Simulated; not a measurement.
**Scatterers in a linear Hf chain**

Which defect blocks the current most, and in which spin?

Main program and level: unnamed code; DFT PBE, plane waves, PAW; relaxation of a chain's period, in the first sound run; inputs show where later runs differ.

## Step 1: The structure

The cell holds 1 atom: 1 Hf. Cell: a = 7.500 Å, b = 7.500 Å, c = 3.255 Å, α = 90.0°, β = 90.0°, γ = 90.0°. Vacuum lies along a and b. The structure's axis is c.

## Step 2: Relaxing the period

Band widths follow the bond lengths, so the chain is relaxed first. The atoms and the third cell vector are free; the box across stays fixed as vacuum. Moments are seeded so that a magnetic state can form if it lies lower. A Fermi-Dirac smearing is set since the result may be a metal. The pressure printed is a third of the stress's trace over the whole box, vacuum included; only the stress along the axis is relaxed.

input.yaml reads:

```yaml
crystal:
  lattice:
    - [7.5, 0.0, 0.0]
    - [0.0, 7.5, 0.0]
    - [0.0, 0.0, 3.255]
  atoms:
    - { symbol: Hf, position: [0.5, 0.5, 0.0], spin: 1.0 }
magnetization:
  spin_polarized: true
kpoints:
  mp_grid: { grid: [1, 1, 25] }
scf:
  occupations: { method: fermi_dirac, width: 0.05 }
hamiltonian:
  xc: pbe
relax:
  cell: { fix: [a, b, alpha, beta, gamma] }
  max_steps: 60
```

Command:

```sh
> dft run input.yaml --threads 4 --pin off --max-ram 8192MiB --backend cpu --events-out ev --progress --plain --runs-dir out
```

Numbers of over 12 decimals in the logs are rounded to 6 here.

Output:

```text
Engine: dft, x86_64-unknown-linux-gnu
Pseudopotentials: kind: paw
Pseudopotential: Hf, paw, valence charge 26, recommended cutoff 420 eV (normal), Hf.paw
Functional definition: PBE
  parameter kappa = 0.804
  parameter beta = 0.066725
  exchange = pbe_x(kappa = kappa, mu = beta*pi^2/3)
  correlation = pbe_c(beta = beta)
Crystal: 1 atoms, lattice volume = 183.094 Å³
Basis set: ecut = 420 eV, 3587 PW (Γ), exchange–correlation on 108×108×48 points (8 copies of the dense FFT grid, shifted against one another)
Bands: 18, of which v1, the nominal top of the filled ones, is band 13 counted from 1 (12 counted from 0)
Symmetry: 16 space group operations
Space group: P4/mmm (ITA 123), of the structure as read, at distance tolerance 5.7e-5 Å
Magnetic group: BNS 123.339 (UNI 999), of the structure as read, at distance tolerance 5.7e-5 Å
k-points: 13 of 25
Non-local potential: Hf, projectors of the file, l = 0: 3, l = 1: 2, l = 2: 2, l = 3: 3
PAW form: soft (Blöchl's): semilocal exchange-correlation on the pseudo side does not see the compensation charge
PAW one-centre angular grid: Hf, 590 points (default); XC on 64 Gauss nodes
Initial density: superposition of atomic densities (neutral atoms: chi_scale 0, normalization atom)
Starting moments: Σ|m| = 1 μB on 1 of 1 site
Initial wavefunctions: pseudopotential atomic-orbital guess
Functional: x = pbe(κ = 0.804, μ = 0.219515), c = pbe(β = 0.066725)
SCF iter   1: F=—  HF=-15716.484122 eV  |F-HF|=—  |Δ(HF+E_count)|=         —  Δρ=1.04e-2 (↑1.04e-2 ↓7.28e-3)  dr2=9.14e-1  dr2_m=1.10e-2  M=1.057 μB ∫|m|=1.057 μB  β_m=0.30  ethr=3.10e-3  ⟨swp⟩=4.8  Hψ=1968  notcnv=0
Mixer restart at iter 1: flushing history
preconditioner: auto → LDOS  [metal: Δε(μ)=0.048 eV  Ē_g=11.971 eV  σ=0.050 eV  W_gap=0.23  n_scr=22 (ndim 8)  ℏωp=11.6 eV  f_vac=0.642  D(μ)=4.92/eV (n_scr^D=30)]
spin=Collinear: LDOS preconditioning applied to the charge; magnetization (m = ρ↑ − ρ↓) channel mixes plain (no charge-response kernel on spin).
SCF iter   2: F=—  HF=-15716.428983 eV  |F-HF|=—  |Δ(HF+E_count)|=   5.51e-2  Δρ=6.89e-3 (↑6.89e-3 ↓5.04e-3)  dr2=4.48e-1  dr2_m=5.14e-3  M=1.089 μB ∫|m|=1.089 μB  β_m=0.59  ethr=3.10e-3  ⟨swp⟩=1.7  Hψ=704  notcnv=0
SCF iter   3: F=—  HF=-15716.358791 eV  |F-HF|=—  |Δ(HF+E_count)|=   7.02e-2  Δρ=2.49e-3 (↑2.45e-3 ↓2.49e-3)  dr2=3.00e-2  dr2_m=1.15e-3  M=1.181 μB ∫|m|=1.181 μB  β_m=0.80  ethr=1.72e-3  ⟨swp⟩=2.1  Hψ=668  notcnv=0
SCF iter   4: F=—  HF=-15716.436070 eV  |F-HF|=—  |Δ(HF+E_count)|=         —  Δρ=2.30e-3 (↑2.30e-3 ↓1.67e-3)  dr2=6.91e-3  dr2_m=4.93e-3  M=1.435 μB ∫|m|=1.435 μB  β_m=0.80  ethr=1.16e-4  ⟨swp⟩=2.3  Hψ=902  notcnv=0
Mixer restart at iter 4: flushing history
SCF iter   5: F=—  HF=-15716.446887 eV  |F-HF|=—  |Δ(HF+E_count)|=   1.08e-2  Δρ=2.01e-3 (↑2.01e-3 ↓1.76e-3)  dr2=3.68e-3  dr2_m=4.50e-3  M=1.612 μB ∫|m|=1.612 μB  β_m=0.80  ethr=2.66e-5  ⟨swp⟩=2.1  Hψ=939  notcnv=0
SCF iter   6: F=—  HF=-15716.454943 eV  |F-HF|=—  |Δ(HF+E_count)|=   8.06e-3  Δρ=2.45e-3 (↑2.45e-3 ↓2.30e-3)  dr2=4.66e-3  dr2_m=8.11e-3  M=1.819 μB ∫|m|=1.819 μB  β_m=0.45  ethr=1.42e-5  ⟨swp⟩=2.5  Hψ=948  notcnv=0
SCF iter   7: F=-15716.481150 eV  HF=-15716.475742 eV  |F-HF|=5.41e-3  |Δ(HF+E_count)|=   2.08e-2  Δρ=3.19e-3 (↑3.05e-3 ↓3.19e-3)  dr2=6.70e-3  dr2_m=1.47e-2  M=2.187 μB ∫|m|=2.187 μB  β_m=0.27  ethr=1.42e-5  ⟨swp⟩=2.0  Hψ=920  notcnv=0
SCF iter   8: F=-15716.496361 eV  HF=-15716.490664 eV  |F-HF|=5.70e-3  |Δ(HF+E_count)|=   1.49e-2  Δρ=2.37e-3 (↑2.37e-3 ↓2.35e-3)  dr2=4.43e-3  dr2_m=8.41e-3  M=2.376 μB ∫|m|=2.376 μB  β_m=0.87  ethr=1.42e-5  ⟨swp⟩=2.0  Hψ=879  notcnv=0
SCF iter   9: F=-15716.502762 eV  HF=-15716.501716 eV  |F-HF|=1.05e-3  |Δ(HF+E_count)|=   1.11e-2  Δρ=9.97e-4 (↑8.31e-4 ↓9.97e-4)  dr2=5.28e-4  dr2_m=1.28e-3  M=2.463 μB ∫|m|=2.463 μB  β_m=0.93  ethr=1.42e-5  ⟨swp⟩=2.0  Hψ=921  notcnv=0
SCF iter  10: F=-15716.503164 eV  HF=-15716.502975 eV  |F-HF|=1.89e-4  |Δ(HF+E_count)|=   1.26e-3  Δρ=7.13e-4 (↑5.73e-4 ↓7.13e-4)  dr2=2.75e-4  dr2_m=6.29e-4  M=2.471 μB ∫|m|=2.471 μB  β_m=0.96  ethr=2.03e-6  ⟨swp⟩=2.6  Hψ=791  notcnv=0
SCF iter  11: F=-15716.503343 eV  HF=-15716.503323 eV  |F-HF|=2.02e-5  |Δ(HF+E_count)|=   3.48e-4  Δρ=1.99e-4 (↑1.21e-4 ↓1.99e-4)  dr2=1.76e-5  dr2_m=4.01e-5  M=2.475 μB ∫|m|=2.475 μB  β_m=0.98  ethr=1.06e-6  ⟨swp⟩=2.0  Hψ=784  notcnv=0
SCF iter  12: F=-15716.503366 eV  HF=-15716.503365 eV  |F-HF|=1.12e-6  |Δ(HF+E_count)|=   4.14e-5  Δρ=2.56e-5 (↑2.28e-5 ↓2.56e-5)  dr2=1.11e-6  dr2_m=6.79e-7  M=2.476 μB ∫|m|=2.476 μB  β_m=0.99  ethr=6.77e-8  ⟨swp⟩=2.4  Hψ=846  notcnv=0
SCF iter  13: F=-15716.503367 eV  HF=-15716.503367 eV  |F-HF|=3.90e-7  |Δ(HF+E_count)|=   1.90e-6  Δρ=1.97e-5 (↑1.97e-5 ↓1.16e-5)  dr2=4.40e-7  dr2_m=3.05e-7  M=2.476 μB ∫|m|=2.476 μB  β_m=1.00  ethr=4.26e-9  ⟨swp⟩=2.1  Hψ=818  notcnv=0
SCF iter  14: F=-15716.503367 eV  HF=-15716.503367 eV  |F-HF|=2.46e-7  |Δ(HF+E_count)|=   3.23e-7  Δρ=1.73e-5 (↑1.73e-5 ↓1.24e-5)  dr2=3.11e-7  dr2_m=3.10e-7  M=2.476 μB ∫|m|=2.476 μB  β_m=0.96  ethr=1.69e-9  ⟨swp⟩=2.6  Hψ=845  notcnv=0
SCF iter  15: F=-15716.503367 eV  HF=-15716.503367 eV  |F-HF|=1.59e-7  |Δ(HF+E_count)|=   2.50e-7  Δρ=1.32e-5 (↑1.32e-5 ↓1.15e-5)  dr2=1.57e-7  dr2_m=2.15e-7  M=2.476 μB ∫|m|=2.476 μB  β_m=0.97  ethr=1.20e-9  ⟨swp⟩=2.5  Hψ=836  notcnv=0
SCF iter  16: F=-15716.503367 eV  HF=-15716.503367 eV  |F-HF|=1.19e-8  |Δ(HF+E_count)|=   2.54e-7  Δρ=2.12e-6 (↑2.12e-6 ↓1.30e-6)  dr2=6.22e-9  dr2_m=2.43e-9  M=2.475 μB ∫|m|=2.475 μB  β_m=0.85  ethr=6.04e-10  ⟨swp⟩=2.0  Hψ=828  notcnv=0
SCF iter  17: F=-15716.503367 eV  HF=-15716.503367 eV  |F-HF|=8.35e-10  |Δ(HF+E_count)|=   3.27e-9  Δρ=6.29e-7 (↑6.29e-7 ↓4.16e-7)  dr2=1.03e-9  dr2_m=2.85e-10  M=2.475 μB ∫|m|=2.475 μB  ethr=2.39e-11  ⟨swp⟩=2.1  Hψ=1660  notcnv=0
at 2 of the mixer's solves, the last at iteration 7, it left a direction of its history that read negative out of its fit and stepped the other way along it
SCF 1 converged in 17 iterations: F = -15716.503367 eV  dr2 = 1.03e-9
  greatest PAW one-centre occupation: 0.999 electrons in one spin orbital (limit 2), on the Hf atom at site 0 (counted from 0), in its partial waves of l = 0
relax step   1: F+E_penalty+E_count = -15716.50336740 eV  Δ(F+E_penalty+E_count) = +0.000e0 eV  max|allowed force component| = 0.000e0 eV/Å  Δτ_max = 0.0000 Å  P = -1.205 GPa  Ω = 183.094 Å³  fix = [a, b, alpha, beta, gamma]  reactions: a -0.323, b -0.323 GPa  (17 SCF iters, dr2 threshold 1.00e-7 eV, accepted)
Crystal: 1 atoms, lattice volume = 174.232 Å³
[...]
WARN: the starting moments were not kept: the SCF closed with an absolute magnetisation of 2.4e-5 μB, where they sum to 1 μB in size (1 site). That is at most 0.1 of that sum. Measured as dr2_m measures the in/out step, that magnetisation stands 6.2e-11 eV from none, at or under the dr2_threshold of 1.0e-7 eV: it is no larger than a step whose dr2_m would equal this threshold. The system may hold no moment; this SCF  [...]
SCF 3 converged in 15 iterations: F = -15716.893998 eV  dr2 = 8.96e-11
relax step   3: F+E_penalty+E_count = -15716.89399760 eV  Δ(F+E_penalty+E_count) = -2.482e-1 eV  max|allowed force component| = 0.000e0 eV/Å  Δτ_max = 0.0000 Å  P = -1.539 GPa  Ω = 165.306 Å³  energy of the carried Pulay correction = +7.454e-4 eV  fix = [a, b, alpha, beta, gamma]  reactions: a -0.341, b -0.341 GPa  (15 SCF iters, dr2 threshold 1.00e-7 eV, accepted)
[...]
relax step   4: F+E_penalty+E_count = -15717.09061968 eV  Δ(F+E_penalty+E_count) = -1.966e-1 eV  max|allowed force component| = 0.000e0 eV/Å  Δτ_max = 0.0000 Å  P = -1.163 GPa  Ω = 156.380 Å³  energy of the carried Pulay correction = +1.140e-3 eV  fix = [a, b, alpha, beta, gamma]  reactions: a -0.345, b -0.345 GPa  (12 SCF iters, dr2 threshold 1.00e-7 eV, accepted)
[...]
relax step   5: F+E_penalty+E_count = -15717.17644064 eV  Δ(F+E_penalty+E_count) = -8.582e-2 eV  max|allowed force component| = 0.000e0 eV/Å  Δτ_max = 0.0000 Å  P = -0.371 GPa  Ω = 147.454 Å³  energy of the carried Pulay correction = +1.550e-3 eV  fix = [a, b, alpha, beta, gamma]  reactions: a -0.374, b -0.374 GPa  (22 SCF iters, dr2 threshold 1.00e-7 eV, accepted)
[...]
relax step   6: F+E_penalty+E_count = -15717.17786700 eV  Δ(F+E_penalty+E_count) = -1.426e-3 eV  max|allowed force component| = 0.000e0 eV/Å  Δτ_max = 0.0000 Å  P = -0.235 GPa  Ω = 146.112 Å³  energy of the carried Pulay correction = +1.613e-3 eV  fix = [a, b, alpha, beta, gamma]  reactions: a -0.377, b -0.377 GPa  (11 SCF iters, dr2 threshold 1.00e-7 eV, accepted)
[...]
relax step   7: F+E_penalty+E_count = -15717.17788346 eV  Δ(F+E_penalty+E_count) = -1.646e-5 eV  max|allowed force component| = 0.000e0 eV/Å  Δτ_max = 0.0000 Å  P = -0.251 GPa  Ω = 146.264 Å³  energy of the carried Pulay correction = +1.606e-3 eV  fix = [a, b, alpha, beta, gamma]  reactions: a -0.377, b -0.377 GPa  (8 SCF iters, dr2 threshold 6.29e-9 eV, accepted)
Basis set: ecut = 420 eV, 2873 PW (Γ), exchange–correlation on 108×108×36 points (8 copies of the dense FFT grid, shifted against one another)
Initial wavefunctions: pseudopotential atomic-orbital guess (no wavefunctions were taken with the density)
iter 1 solved again at ethr=3.72e-8 eV; its pass at ethr=3.10e-3 eV (dr2=9.68e-6 eV) is discarded
SCF iter   1: F=—  HF=-15717.177031 eV  |F-HF|=—  |Δ(HF+E_count)|=         —  Δρ=3.51e-5 (↑3.37e-5 ↓3.51e-5)  dr2=1.05e-6  dr2_m=3.30e-9  M=0.168 μB ∫|m|=0.168 μB  β_m=0.65  ethr=3.72e-8  ⟨swp⟩=4.0  Hψ=3614  notcnv=0
preconditioner: auto → LDOS  [metal: Δε(μ)=0.075 eV  Ē_g=12.050 eV  σ=0.050 eV  W_gap=0.36  n_scr=20 (ndim 8)  ℏωp=13.0 eV  f_vac=0.661  D(μ)=2.59/eV (n_scr^D=12)]
spin=Collinear: LDOS preconditioning applied to the charge; magnetization (m = ρ↑ − ρ↓) channel mixes plain (no charge-response kernel on spin).
SCF iter   2: F=—  HF=-15717.177029 eV  |F-HF|=—  |Δ(HF+E_count)|=   1.97e-6  Δρ=1.99e-5 (↑1.99e-5 ↓1.96e-5)  dr2=1.29e-6  dr2_m=2.50e-9  M=0.168 μB ∫|m|=0.168 μB  β_m=0.38  ethr=4.04e-9  ⟨swp⟩=2.8  Hψ=831  notcnv=0
SCF iter   3: F=—  HF=-15717.177027 eV  |F-HF|=—  |Δ(HF+E_count)|=   1.28e-6  Δρ=1.23e-5 (↑1.20e-5 ↓1.23e-5)  dr2=1.74e-7  dr2_m=1.52e-9  M=0.168 μB ∫|m|=0.168 μB  β_m=0.53  ethr=4.04e-9  ⟨swp⟩=2.1  Hψ=811  notcnv=0
SCF iter   4: F=—  HF=-15717.177028 eV  |F-HF|=—  |Δ(HF+E_count)|=   3.26e-7  Δρ=2.30e-6 (↑2.30e-6 ↓1.96e-6)  dr2=5.38e-9  dr2_m=8.31e-10  M=0.168 μB ∫|m|=0.168 μB  β_m=0.77  ethr=6.69e-10  ⟨swp⟩=2.0  Hψ=776  notcnv=0
SCF iter   5: F=—  HF=-15717.177028 eV  |F-HF|=—  |Δ(HF+E_count)|=   1.65e-8  Δρ=5.93e-7 (↑5.93e-7 ↓4.19e-7)  dr2=4.87e-10  dr2_m=2.63e-10  M=0.168 μB ∫|m|=0.168 μB  β_m=0.88  ethr=2.07e-11  ⟨swp⟩=2.1  Hψ=788  notcnv=0
SCF iter   6: F=—  HF=-15717.177028 eV  |F-HF|=—  |Δ(HF+E_count)|=  9.26e-10  Δρ=3.11e-7 (↑3.11e-7 ↓2.92e-7)  dr2=1.07e-10  dr2_m=1.08e-10  M=0.168 μB ∫|m|=0.168 μB  β_m=0.94  ethr=1.87e-12  ⟨swp⟩=2.1  Hψ=818  notcnv=0
SCF iter   7: F=—  HF=-15717.177028 eV  |F-HF|=—  |Δ(HF+E_count)|=  4.91e-10  Δρ=1.49e-7 (↑1.49e-7 ↓1.04e-7)  dr2=2.92e-11  dr2_m=1.54e-11  M=0.168 μB ∫|m|=0.169 μB  β_m=0.93  ethr=1.00e-12  ⟨swp⟩=2.2  Hψ=813  notcnv=0
SCF iter   8: F=-15717.177028 eV  HF=-15717.177028 eV  |F-HF|=5.46e-12  |Δ(HF+E_count)|=  8.00e-11  Δρ=3.89e-8 (↑3.89e-8 ↓2.44e-8)  dr2=5.99e-12  dr2_m=6.49e-13  M=0.168 μB ∫|m|=0.169 μB  ethr=1.00e-12  ⟨swp⟩=4.2  Hψ=2255  notcnv=0
SCF 8 converged in 8 iterations: F = -15717.177028 eV  dr2 = 5.99e-12
relax step   8: F+E_penalty+E_count = -15717.17702782 eV  Δ(F+E_penalty+E_count) = +8.556e-4 eV  max|allowed force component| = 0.000e0 eV/Å  Δτ_max = 0.0000 Å  P = -0.255 GPa  Ω = 146.264 Å³  fix = [a, b, alpha, beta, gamma]  reactions: a -0.380, b -0.380 GPa  stress off target by 4.91e-3 GPa on what of the cell is left free  SCF on the basis re-selected at this cell (its energy is not comparable with the rows above)  (8 SCF iters)
basis re-selected at this cell: Δ(F+E_penalty+E_count) = +8.556e-4 eV, ΔP = -0.003 GPa vs the last step (what re-selecting the basis moved, of the pressure what is left beyond the Pulay correction that the steps carried, after the strain that the cell walked since its last selection, with what the two solves' SCF thresholds leave and, on support functions, any second-order correction that the steps lacked; it is no measure of the basis error at this ecutwfc). The dense FFT grid was sized anew with the basis: this SCF ran on 54×54×18 points, the steps before it on 54×54×24, so part of this shift can come from that change (see relax.cell in the input reference). [rest of the remark cut]
SCF converged after 8 iterations
Magnetization: 0.1685 μB (13.0842 up, 12.9158 down)
Absolute magnetization: 0.1694 μB (∫|ρ↑−ρ↓|, with the PAW one-centre terms)
Spin contamination: 0.0007 ħ² per cell (⟨S²⟩ above its minimum at these occupations)
Per-site moments (μB) at R_I (Å): [(0.063028, 1.072600)]
Free energy (F): -15717.177028 eV
Harris-Foulkes:  -15717.177028 eV  (|F-HF|=5.46e-12)
Internal energy: -15717.155001 eV  (E = F + TS)
E sigma→0 (E₀):  -15717.166015 eV
Entropy (-TS):   -0.022027 eV (-22.027 meV/atom)
Fermi energy:    0.372982 eV
--- Per-component energies (eV) ---
  E_band       = -484.090534
  E_kinetic    = 425.903338
  E_local      = -11772.778742  (includes V_loc(G=0)·N_el)
  E_nonlocal   = -1244.502470
  E_hartree    = 5474.325617
  E_xc         = -297.834905
  E_vxc        = -263.012713  (∫ρ·V_xc dr)
  E_paw        = -6927.759998  (= ΣΔE_a)
  E_vpaw       = 1421.649147  (= ΣTr[D̂ρ^β])
  E_aug_tail   = -0.000001  (compensation charges beyond the density's cutoff)
  E_ewald      = -1374.507840
  E_smearing   = -0.022027  (= −TS)
  E_closure    = -0.000000  (closes the sum)
  Σ components = -15717.177028   (vs F -15717.177028, Δ=0.00e0)
--- Forces (eV/Å), atoms counted from 1 ---
  atom   1  Hf    -0.00000000    -0.00000000    -0.00000000
  max |Σ_I F_I| component: 6.31e-29 eV/Å
--- Stress (GPa, compression-positive) ---
       -0.379568      -0.000000       0.000000
       -0.000000      -0.379568      -0.000000
        0.000000      -0.000000      -0.004912
  P = ⅓ Tr σ = -0.2547 GPa (-2.547 kbar)
--- Relaxed structure (7 steps of the walk, 7 accepted, 1 SCFs on fresh bases) ---
  F+E_penalty+E_count = -15717.17702782 eV   max|allowed force component| = 0.000e0 eV/Å   (the final SCF, on the basis selected at the relaxed cell)
  cell:  # Å, volume = 146.2636 Å³
    - [7.5, 0.0, 0.0]
    - [0.0, 7.5, 0.0]
    - [0.0, 0.0, 2.600243]
  atoms:
    - { symbol: Hf, position: [0.5, 0.5, 0.0] }
```

Run time: 8.8 s. Hardware: 4 threads of AMD EPYC 9R45, shared host; peak memory 0.54 GiB; 31 s of CPU time.

Step by step:

| step | energy less that of the first step (eV) | largest force component (eV/Å) | pressure (GPa) | volume (Å³) |
| --- | --- | --- | --- | --- |
| 1 | 0.0000 | 0.0000 | -1.20 | 183.09 |
| 2 | -0.1424 | 0.0000 | -0.91 | 174.23 |
| 3 | -0.3906 | 0.0000 | -1.54 | 165.31 |
| 4 | -0.5873 | 0.0000 | -1.16 | 156.38 |
| 5 | -0.6731 | 0.0000 | -0.37 | 147.45 |
| 6 | -0.6745 | 0.0000 | -0.23 | 146.11 |
| 7 | -0.6745 | 0.0000 | -0.25 | 146.26 |
| 8* | -0.6737 | 0.0000 | -0.25 | 146.26 |

Relaxation steps marked * repeat the geometry before them on a plane-wave basis chosen anew for their cell, so energy and pressure can jump there.

| cell as run | before | after | change |
| --- | --- | --- | --- |
| c (Å) | 3.255 | 2.600 | -20.1 % |

The relaxed structure:

```xyz
1
Lattice="7.5000 0.0000 0.0000 0.0000 7.5000 0.0000 0.0000 0.0000 2.6002" Properties=species:S:1:pos:R:3
Hf    3.7500    3.7500    0.0000
```

This step gave:

```
energy at zero smearing    : -15717.1660 eV
total moment               : 0.1685 μB
absolute moment            : 0.1694 μB
cell length along the wire : 2.600 Å
```

The cell's length comes to 2.600 Å with an absolute moment of 0.17 μB a cell. That is -20 % against the start, more than a small adjustment.

The cell shrank by 20.1 % in its periodic edges.

[end of part 1 of 5]

[Logs are printed without paths, hosts, clocks, repeated set-up lines and the standing remarks that a program may print on its own settings, such as how far it seeks lower states.]

[Hosts, paths, dates, database ids (printed as entryN), source tags and the programs' standing remarks are cut or masked in the printed files.]
